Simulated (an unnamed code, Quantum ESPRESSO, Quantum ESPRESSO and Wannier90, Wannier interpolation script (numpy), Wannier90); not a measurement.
## 2H MnSeTe monolayer: anomalous Hall and Nernst conductivities from Wannier functions

Aim: the intrinsic anomalous Hall and Nernst conductivities of 2H MnSeTe monolayer, and how far they are converged.

Method: PBE, plane waves, spinors with spin–orbit coupling; Wannier interpolation, in Quantum ESPRESSO and Wannier90.

## (1) The structure

The cell holds 3 atoms: 1 Mn, 1 Se and 1 Te. Its edges and angles: a = 3.414 Å, b = 3.414 Å, c = 16.470 Å, α = 90.0°, β = 90.0°, γ = 120.0°. own sheet built from covalent radii, 13 A of vacuum; start for a relaxation. Vacuum lies along c.

 

## (2) Coarse relaxation

The built sheet is only a guess, so atoms and in-plane cell are relaxed first, cheaply: no spin–orbit coupling and a coarse mesh. The height of the cell is held.

The input, input.yaml:

```yaml
crystal:
  lattice:
    - [3.41432, 0.0, 0.0]
    - [-1.70716, 2.956888, 0.0]
    - [0.0, 0.0, 16.47]
  atoms:
    - { symbol: Mn, position: [0.0, 0.0, 0.50541175], spin: 4.0 }
    - { symbol: Se, position: [0.33333333, 0.66666667, 0.60249352] }
    - { symbol: Te, position: [0.33333333, 0.66666667, 0.39209473] }
magnetization:
  spin_polarized: true
kpoints:
  mp_grid: { grid: [6, 6, 1] }
scf:
  occupations: { method: fermi_dirac, width: 0.05 }
  max_iter: 100
  lower_state_search: "off"
hamiltonian:
  xc: pbe
  pseudopotentials: { kind: paw, paw: { folder: soft_1 } }
relax:
  adjacent_minimum: "off"
  f_tol: 0.05
  max_steps: 40
  cell: { fix: [c, alpha, beta] }
```

The run is started by

```
$ dft run input.yaml --threads 4 --pin off --max-ram 10240MiB --backend cpu --events-out ev --progress --plain --runs-dir out
```

Numbers of over 12 decimals in the logs are rounded to 6 here.

The program printed:

```text
Engine: dft, x86_64-unknown-linux-gnu
Pseudopotentials: kind: paw
Pseudopotential: Mn, paw, valence charge 15, recommended cutoff 420 eV (normal), soft_1/Mn.paw
Pseudopotential: Se, paw, valence charge 16, recommended cutoff 420 eV (normal), soft_1/Se.paw
Pseudopotential: Te, paw, valence charge 16, recommended cutoff 420 eV (normal), soft_1/Te.paw
[...]
cell:  # Å, volume = 181.1309 Å³
    - [3.563561, 0, 0]
    - [-1.781780, 3.086134, 0]
    - [0, 0, 16.47]
  atoms:
    - { symbol: Mn, position: [3.7987249930053717e-17, 3.289549685743081e-17, 0.506996] }
    - { symbol: Se, position: [0.333333, 0.666667, 0.592034] }
    - { symbol: Te, position: [0.333333, 0.666667, 0.400970] }
[key lines of the parts left out:]
SCF converged after 11 iterations
Magnetization: 2.7226 μB (24.8613 up, 22.1387 down)
Free energy (F): -16348.645056 eV
Fermi energy:    1.154985 eV
P = ⅓ Tr σ = 0.0042 GPa (0.042 kbar)
```

Elapsed: 6.7 s, on 4 threads of Intel Xeon 6975P-C (Granite Rapids), shared host; peak memory 0.57 GiB.

Relaxation path:

| step | energy less that of the first step (eV) | largest force component (eV/Å) | pressure (GPa) | volume (Å³) |
| --- | --- | --- | --- | --- |
| 1 | 0.0000 | 1.0897 | -0.59 | 166.28 |
| 2 | -0.1554 | 0.4870 | 0.70 | 177.51 |
| 3 | -0.1745 | 0.0878 | 0.26 | 177.50 |
| 4 | -0.1782 | 0.0158 | 0.06 | 179.94 |
| 5 | -0.1785 | 0.0151 | -0.01 | 181.13 |
| 6* | -0.1819 | 0.0146 | 0.00 | 181.13 |

Relaxation steps marked * repeat the geometry before them on a plane-wave basis chosen anew for their cell, so energy and pressure can jump there.

Forces are held to the 6 operations that the run works with; a distortion that breaks them can't arise in this run.

| cell as run | before | after | change |
| --- | --- | --- | --- |
| a (Å) | 3.414 | 3.564 | +4.4 % |
| b (Å) | 3.414 | 3.564 | +4.4 % |

The atoms that moved most (Å, along periodic axes as changes of fractional coordinates times the final cell, across vacuum about the mean position):

| atom | dx | dy | dz | length |
| --- | --- | --- | --- | --- |
| Se2 | 0.000 | 0.000 | -0.172 | 0.172 |
| Te3 | 0.000 | 0.000 | 0.146 | 0.146 |
| Mn1 | 0.000 | 0.000 | 0.026 | 0.026 |

The relaxed structure:

```xyz
3
Lattice="3.5636 0.0000 0.0000 -1.7818 3.0861 0.0000 0.0000 0.0000 16.4700" Properties=species:S:1:pos:R:3
Mn    0.0000    0.0000    8.3502
Se    0.0000    2.0574    9.7508
Te    0.0000    2.0574    6.6040
```

## (3) Relaxation

A finer mesh and a tighter force limit finish the relaxation; a new start also renews the basis for the changed cell.

input.yaml, the sections that differ from step 2:

```yaml
crystal:
  lattice:
    - [3.5635609301, 0.0, 0.0]
    - [-1.781780465, 3.0861342934, 0.0]
    - [0.0, 0.0, 16.47]
  atoms:
    - { symbol: Mn, position: [0.0, 0.0, 0.5069961883], spin: 4.0 }
    - { symbol: Se, position: [0.3333333333, 0.6666666667, 0.5920340468] }
    - { symbol: Te, position: [0.3333333333, 0.6666666667, 0.4009697649] }
kpoints:
  mp_grid: { grid: [8, 8, 1] }
relax:
  adjacent_minimum: "off"
  f_tol: 0.01
  max_steps: 60
  cell: { fix: [c, alpha, beta] }
# magnetization, scf, hamiltonian: as in step 2
```

The program printed:

```text
[...]
Crystal: 3 atoms, lattice volume = 181.131 Å³
Basis set: ecut = 420 eV, 3469 PW (Γ), exchange–correlation on 48×48×240 points (8 copies of the dense FFT grid, shifted against one another)
Bands: 31, of which v1, the nominal top of the filled ones, is band 24 counted from 1 (23 counted from 0)
Symmetry: 6 space group operations
[...]
--- Relaxed structure (11 steps of the walk, 11 accepted, 1 SCFs on fresh bases) ---
[...]
cell:  # Å, volume = 174.7583 Å³
    - [3.500312, -2.8355061933364768e-11, 0]
    - [-1.750156, 3.031359, 0]
    - [0, 0, 16.47]
  atoms:
    - { symbol: Mn, position: [0, -2.8783559898885975e-17, 0.507272] }
    - { symbol: Se, position: [0.333333, 0.666667, 0.592003] }
    - { symbol: Te, position: [0.333333, 0.666667, 0.400725] }
[key lines of the parts left out:]
SCF converged after 9 iterations
Magnetization: 2.2236 μB (24.6118 up, 22.3882 down)
Free energy (F): -16348.638662 eV
Fermi energy:    1.384544 eV
P = ⅓ Tr σ = -0.0050 GPa (-0.050 kbar)
```

The job ended after 16 s (4 threads; peak memory 0.57 GiB).

The steps of the relaxation:

| step | energy less that of the first step (eV) | largest force component (eV/Å) | pressure (GPa) | volume (Å³) |
| --- | --- | --- | --- | --- |
| 1 | 0.0000 | 0.0814 | 0.00 | 181.13 |
| 2 | -0.0014 | 0.0294 | -0.10 | 180.08 |
| 3 | -0.0020 | 0.0273 | -0.10 | 179.39 |
| 4 | -0.0028 | 0.0339 | -0.12 | 178.51 |
| 5 | -0.0037 | 0.0469 | -0.14 | 177.62 |
| 6 | -0.0050 | 0.0668 | -0.18 | 176.75 |
| 7 | -0.0067 | 0.0809 | -0.19 | 175.92 |
| 8 | -0.0083 | 0.0432 | -0.10 | 175.27 |
| 9 | -0.0086 | 0.0361 | 0.08 | 174.22 |
| 10 | -0.0087 | 0.0203 | 0.00 | 174.51 |
| 11 | -0.0087 | 0.0034 | 0.00 | 174.76 |
| 12* | -0.0075 | 0.0039 | 0.00 | 174.76 |

Relaxation steps marked * repeat the geometry before them on a plane-wave basis chosen anew for their cell, so energy and pressure can jump there.

Forces are held to the 6 operations that the run works with; a distortion that breaks them can't arise in this run.

| cell as run | before | after | change |
| --- | --- | --- | --- |
| a (Å) | 3.564 | 3.500 | -1.8 % |
| b (Å) | 3.564 | 3.500 | -1.8 % |

Final coordinates:

```cif
data_structure
_symmetry_space_group_name_H-M 'P 1'
_symmetry_Int_Tables_number 1
_cell_length_a 3.5003
_cell_length_b 3.5003
_cell_length_c 16.4700
_cell_angle_alpha 90.000
_cell_angle_beta 90.000
_cell_angle_gamma 120.000
_cell_volume 174.76
loop_
_atom_site_label
_atom_site_type_symbol
_atom_site_fract_x
_atom_site_fract_y
_atom_site_fract_z
_atom_site_occupancy
Mn1 Mn 0.00000 0.00000 0.50727 1
Se2 Se 0.33333 0.66667 0.59200 1
Te3 Te 0.33333 0.66667 0.40073 1
```

The net moment goes from 2.72 to 2.22 μB between the two meshes, so the state isn't converged in the mesh.

The relaxations use PAW potentials, the runs below norm-conserving ones.

## (4) SCF on spinors

Without spin–orbit coupling the anomalous Hall conductivity of a collinear magnet vanishes, so the run uses two-component states. It also sets the energy scale for the windows of the Wannier step. With the coupling on, the direction of the moments lowers the symmetry and decides which components may be finite.

Starting order: parallel moments, majority spin along (0.00, 0.00, 1.00).

The input, scf.in:

```
&control
  calculation = 'scf', prefix = 'w', outdir = './tmp', pseudo_dir = './pseudo'
/
&system
  ibrav = 0, nat = 3, ntyp = 3
  ecutwfc = 82
  occupations = 'smearing', smearing = 'fd', degauss = 0.003675
  nbnd = 59
  noncolin = .true., lspinorb = .true.
  starting_magnetization(1) = 0.400, angle1(1) = 0.0000, angle2(1) = 0.0000
/
&electrons
  conv_thr = 1e-09, mixing_beta = 0.4, mixing_mode = 'plain', electron_maxstep = 100
/
CELL_PARAMETERS angstrom
 3.50031242 -0.00000000 0.00000000
 -1.75015621 3.03135948 0.00000000
 0.00000000 0.00000000 16.47000000
ATOMIC_SPECIES
 Mn 1.0 Mn.upf
 Se 1.0 Se.upf
 Te 1.0 Te.upf
ATOMIC_POSITIONS crystal
 Mn -0.00000000 -0.00000000 0.50727205
 Se 0.33333333 0.66666667 0.59200292
 Te 0.33333333 0.66666667 0.40072502
K_POINTS automatic
 7 7 1 0 0 0
```

The run is started by

```
$ OMP_NUM_THREADS=1 mpirun -n 4 pw.x -nk 4 -in scf.in > scf.out
```

The program printed:

```text
[excerpt: banner, timings and solver notes left out]
Program PWSCF v.7.5 starts
     bravais-lattice index     =            0
     lattice parameter (alat)  =       6.6146  a.u.
     unit-cell volume          =    1179.3276 (a.u.)^3
     number of atoms/cell      =            3
     number of atomic types    =            3
     number of electrons       =        47.00
     number of Kohn-Sham states=           59
     kinetic-energy cutoff     =      82.0000  Ry
     charge density cutoff     =     328.0000  Ry
     scf convergence threshold =      1.0E-09
     mixing beta               =       0.4000
     number of iterations used =            8  plain     mixing
     Exchange-correlation= PBE
                           (   1   4   3   4   0   0   0)
     Noncollinear calculation with spin-orbit
     celldm(1)=   6.614632  celldm(2)=   0.000000  celldm(3)=   0.000000
     celldm(4)=   0.000000  celldm(5)=   0.000000  celldm(6)=   0.000000
     crystal axes: (cart. coord. in units of alat)
               a(1) = (   1.000000  -0.000000   0.000000 )
               a(2) = (  -0.500000   0.866025   0.000000 )
               a(3) = (   0.000000   0.000000   4.705294 )
     reciprocal axes: (cart. coord. in units 2 pi/alat)
               b(1) = (  1.000000  0.577350 -0.000000 )
               b(2) = (  0.000000  1.154701 -0.000000 )
               b(3) = ( -0.000000 -0.000000  0.212527 )
     PseudoPot. # 1 for Mn read from file:
     ./pseudo/Mn.upf
     Pseudo is Norm-conserving + core correction, Zval = 15.0
     Generated using ONCVPSP code by D. R. Hamann
     PseudoPot. # 2 for Se read from file:
     ./pseudo/Se.upf
     Pseudo is Norm-conserving + core correction, Zval = 16.0
     Generated using ONCVPSP code by D. R. Hamann
     PseudoPot. # 3 for Te read from file:
     ./pseudo/Te.upf
     Pseudo is Norm-conserving + core correction, Zval = 16.0
     Generated using ONCVPSP code by D. R. Hamann
     atomic species   valence    mass     pseudopotential
     Mn               15.00     1.00000     Mn( 1.00)
     Se               16.00     1.00000     Se( 1.00)
     Te               16.00     1.00000     Te( 1.00)
      6 Sym. Ops. (no inversion) found
   Cartesian axes
     site n.     atom                  positions (alat units)
         1        Mn     tau(   1) = (   0.0000000   0.0000000   2.3868643  )
[... cut ...]
     1.9311   2.6334   2.8262   2.9058   3.3384   3.8583   5.8866   6.3404
     7.4989   7.6048   7.9900
          k =-0.1429 0.5774 0.0000 ( 14770 PWs)   bands (ev):
   -79.4236 -76.4543 -48.8470 -48.3416 -47.9103 -46.9041 -46.8935 -46.8905
   -46.8846 -46.0197 -46.0137 -45.9975 -45.9915 -45.9904 -45.9873 -45.3564
   -45.2005 -44.6431 -36.3948 -36.3822 -36.3720 -36.3652 -34.9403 -34.9274
   -34.9133 -34.9038 -34.9009 -34.8953 -11.4255 -11.3397  -9.2429  -9.1253
    -4.3848  -4.2261  -3.3727  -3.0950  -2.6070  -2.1436  -1.9366  -1.4214
    -1.3546  -1.0085  -0.9133  -0.6594  -0.4297   0.1915   0.4568   1.8198
     2.0508   2.7881   2.8196   3.0388   3.4466   3.8363   4.9648   5.4656
     7.8094   8.2393   8.2842
          k =-0.2857 0.4949 0.0000 ( 14762 PWs)   bands (ev):
   -79.4235 -76.4542 -48.8473 -48.3416 -47.9109 -46.9039 -46.8934 -46.8906
   -46.8844 -46.0199 -46.0140 -45.9974 -45.9914 -45.9904 -45.9874 -45.3558
   -45.2002 -44.6444 -36.3944 -36.3816 -36.3722 -36.3652 -34.9393 -34.9265
   -34.9131 -34.9040 -34.9012 -34.8958 -11.3731 -11.2878  -9.1551  -9.0380
    -3.8269  -3.6805  -3.2944  -2.7478  -2.6651  -2.4226  -2.3529  -2.0435
    -1.8973  -1.8399  -0.9974  -0.8027  -0.5440   0.2285   0.5366   1.4051
     1.9549   2.7019   2.9009   2.9949   3.3139   3.9697   5.5283   6.0101
     6.6024   6.9779   8.7163
     the Fermi energy is     1.5651 ev
!    total energy              =    -669.90426402 Ry
     estimated scf accuracy    <          8.9E-10 Ry
     smearing contrib. (-TS)   =      -0.00133886 Ry
     internal energy E=F+TS    =    -669.90292516 Ry
     The total energy is F=E-TS. E is the sum of the following terms:
     one-electron contribution =   -2227.73015787 Ry
     hartree contribution      =    1113.62976855 Ry
     xc contribution           =    -134.29459567 Ry
     ewald contribution        =     578.49205983 Ry
     total magnetization       =    -0.00     0.00     2.76 Bohr mag/cell
     absolute magnetization    =     3.48 Bohr mag/cell
     convergence has been achieved in  15 iterations
     XML data file, charge density, pseudopotentials, collected wavefunctions
     Called by init_run:
     Called by electrons:
     Called by c_bands:
     Called by *egterg:
     Called by h_psi:
     General routines
     Parallel routines
=------------------------------------------------------------------------------=
   JOB DONE.
=------------------------------------------------------------------------------=
=------------------------------------------------------------------------------=
   JOB DONE.
=------------------------------------------------------------------------------=
```

This step gave:

| Item | Value |
| --- | --- |
| Fermi energy | 1.565 eV |
| magnetization | 0, 0, 2.76 μB |
| absolute magnetization | 3.48 μB |

Spin moment in the sphere by atom:

| atom | x (μB) | y (μB) | z (μB) | size |
| --- | --- | --- | --- | --- |
| Mn1 | 0.00 | 0.00 | 2.88 | 2.88 |
| Se2 | 0.00 | 0.00 | -0.10 | 0.10 |
| Te3 | 0.00 | 0.00 | -0.13 | 0.13 |

The run ends ferromagnetic, in the typed pattern.

## (5) Reference path

A path that lies mostly off the mesh serves as the test of the interpolation.

The input, bands.in:

```
&control
  calculation = 'bands', prefix = 'w', outdir = './tmp', pseudo_dir = './pseudo', verbosity = 'low'
/
&system
  ibrav = 0, nat = 3, ntyp = 3
  ecutwfc = 82
  occupations = 'smearing', smearing = 'fd', degauss = 0.003675
  nbnd = 59
  noncolin = .true., lspinorb = .true.
  starting_magnetization(1) = 0.400, angle1(1) = 0.0000, angle2(1) = 0.0000
/
&electrons
  conv_thr = 1e-09, mixing_beta = 0.4, mixing_mode = 'plain', electron_maxstep = 100, diago_full_acc = .true.
/
CELL_PARAMETERS angstrom
 3.50031242 -0.00000000 0.00000000
 -1.75015621 3.03135948 0.00000000
 0.00000000 0.00000000 16.47000000
ATOMIC_SPECIES
 Mn 1.0 Mn.upf
 Se 1.0 Se.upf
 Te 1.0 Te.upf
ATOMIC_POSITIONS crystal
 Mn -0.00000000 -0.00000000 0.50727205
 Se 0.33333333 0.66666667 0.59200292
 Te 0.33333333 0.66666667 0.40072502
K_POINTS crystal_b
4
 0.00000000 0.00000000 0.00000000 10
 0.50000000 0.00000000 0.00000000 10
 0.33333333 0.33333333 0.00000000 10
 0.00000000 0.00000000 0.00000000 10
```

The run is started by

```
$ OMP_NUM_THREADS=1 mpirun -n 4 pw.x -nk 4 -in bands.in > bands.out
```

The program printed:

```text
[excerpt: banner, timings and solver notes left out]
[banner, memory and clock lines left out]
     bravais-lattice index     =            0
     lattice parameter (alat)  =       6.6146  a.u.
     unit-cell volume          =    1179.3276 (a.u.)^3
     number of atoms/cell      =            3
     number of atomic types    =            3
     number of electrons       =        47.00
     number of Kohn-Sham states=           59
     kinetic-energy cutoff     =      82.0000  Ry
     charge density cutoff     =     328.0000  Ry
     Exchange-correlation= PBE
[...]
-46.8863 -46.0215 -46.0111 -45.9983 -45.9920 -45.9907 -45.9867 -45.3470
   -45.2064 -44.6289 -36.4027 -36.3892 -36.3746 -36.3670 -34.9519 -34.9258
   -34.9247 -34.9105 -34.9020 -34.8991 -12.7071 -12.6589 -11.0802 -10.9580
    -4.0989  -3.7839  -2.0248  -2.0072  -1.1209  -1.0360  -1.0332  -0.4968
    -0.3922  -0.3115   0.2399   0.7929   0.9829   2.3350   2.5639   2.8078
     3.3512   3.5261   3.8047   3.9989   4.1201   4.4882   5.1823   5.2652
     6.0655   6.0743   6.4270
     XML data file, pseudopotentials, collected wavefunctions
```

## (6) Non-self-consistent run

This interface needs every point of a uniform mesh, without symmetry, and many empty states for the outer window.

The input, nscf.in:

```
&control
  calculation = 'nscf', prefix = 'w', outdir = './tmp', pseudo_dir = './pseudo', verbosity = 'low'
/
&system
  ibrav = 0, nat = 3, ntyp = 3
  ecutwfc = 82
  occupations = 'smearing', smearing = 'fd', degauss = 0.003675
  nbnd = 122
  noncolin = .true., lspinorb = .true.
  starting_magnetization(1) = 0.400, angle1(1) = 0.0000, angle2(1) = 0.0000
  nosym = .true., noinv = .true.
/
&electrons
  conv_thr = 1e-09, mixing_beta = 0.4, mixing_mode = 'plain', electron_maxstep = 100, diago_full_acc = .true.
/
CELL_PARAMETERS angstrom
 3.50031242 -0.00000000 0.00000000
 -1.75015621 3.03135948 0.00000000
 0.00000000 0.00000000 16.47000000
ATOMIC_SPECIES
 Mn 1.0 Mn.upf
 Se 1.0 Se.upf
 Te 1.0 Te.upf
ATOMIC_POSITIONS crystal
 Mn -0.00000000 -0.00000000 0.50727205
 Se 0.33333333 0.66666667 0.59200292
 Te 0.33333333 0.66666667 0.40072502
K_POINTS crystal
25
 0.0000000000 0.0000000000 0.0000000000 0.04000000
 0.0000000000 0.2000000000 0.0000000000 0.04000000
 0.0000000000 0.4000000000 0.0000000000 0.04000000
 ... (the rest of the uniform mesh)
```

The run is started by

```
$ OMP_NUM_THREADS=1 mpirun -n 4 pw.x -nk 4 -in nscf.in > nscf.out
```

The program printed:

```text
[excerpt: banner, timings and solver notes left out]
[banner, memory and clock lines left out]
     bravais-lattice index     =            0
     lattice parameter (alat)  =       6.6146  a.u.
     unit-cell volume          =    1179.3276 (a.u.)^3
     number of atoms/cell      =            3
     number of atomic types    =            3
     number of electrons       =        47.00
     number of Kohn-Sham states=          122
     kinetic-energy cutoff     =      82.0000  Ry
     charge density cutoff     =     328.0000  Ry
[...]
15.3899  15.4349  15.5962  15.6446  15.6810  15.7598  16.1393  16.1540
    17.0602  17.2142  17.3861  17.5086  17.9589  18.0100  18.0468  18.2308
    18.6597  18.6639  18.7752  18.8488  18.9061  19.0221  19.1924  19.1983
    20.4682  20.5085  20.9176  20.9996  21.4272  21.5509  21.6396  21.6792
    21.9096  21.9800
     the Fermi energy is     1.6074 ev
     (compare with:     1.5651 eV, computed in scf)
     XML data file, pseudopotentials, collected wavefunctions
```

## (7) The interface to Wannier90

Overlaps between neighbouring points give spreads and the position operator; the spin matrices serve the spin current.

The input, pw2wan.in:

```
&inputpp
  outdir = './tmp', prefix = 'w', seedname = 'w'
  write_mmn = .true., write_amn = .true., write_spn = .true., spn_formatted = .true.
/
```

The run is started by

```
$ OMP_NUM_THREADS=1 mpirun -n 4 pw2wannier90.x -in pw2wan.in > pw2wannier90.out
```

The program printed:

```text
[excerpt: banner, timings and solver notes left out]
[banner, memory and clock lines left out]
     Reading nscf_save data
     ./tmp/w.save/
     IMPORTANT: XC functional enforced from input :
     Exchange-correlation= PBE
                           (   1   4   3   4   0   0   0)
     Any further DFT definition will be discarded
     Please, verify this is what you really want
     Reading collected, re-writing distributed wavefunctions
      Spin CASE ( non-collinear )
  Wannier mode is: standalone
  -----------------
  *** Reading nnkp
  -----------------
[...]
0.000000    0.000000    2.386855  2  1  1    1.000000
[... cut ...]
  *** Compute  A projections
  Number of local k points =       25
  AMN calculated
  ---------------
  *** Compute  M
  ---------------
  Number of local k points =       25
  MMN calculated
  ------------------
  *** Compute  Spin
  ------------------
  Number of local k points =       25
  SPIN calculated
  *** Orbital terms are not computed
  *** SHC terms are not computed
  ----------------
  *** Write bands
  ----------------
  *** Plot info is not printed
  *** Parity info is not printed
  ------------
  *** Stop pp
  ------------
     Internal routines:
     Internal routines:
```

[end of part 1 of 3]

[Logs and program files are shortened in this print: banners, set-up blocks, solver, clock and traceback lines can be left out without a mark of their own.]

[Logs are printed without paths, hosts, clocks, repeated set-up lines and the standing remarks that a program may print on its own settings, such as how far it seeks lower states.]

[Hosts, paths, dates, database ids (printed as entryN), source tags and the programs' standing remarks are cut or masked in the printed files.]

[Where a cell is said to come from a database of computed structures, the database is the Materials Project.]

[Lattice constants of own cells that a recipe calls measured were typed without a cited source.]
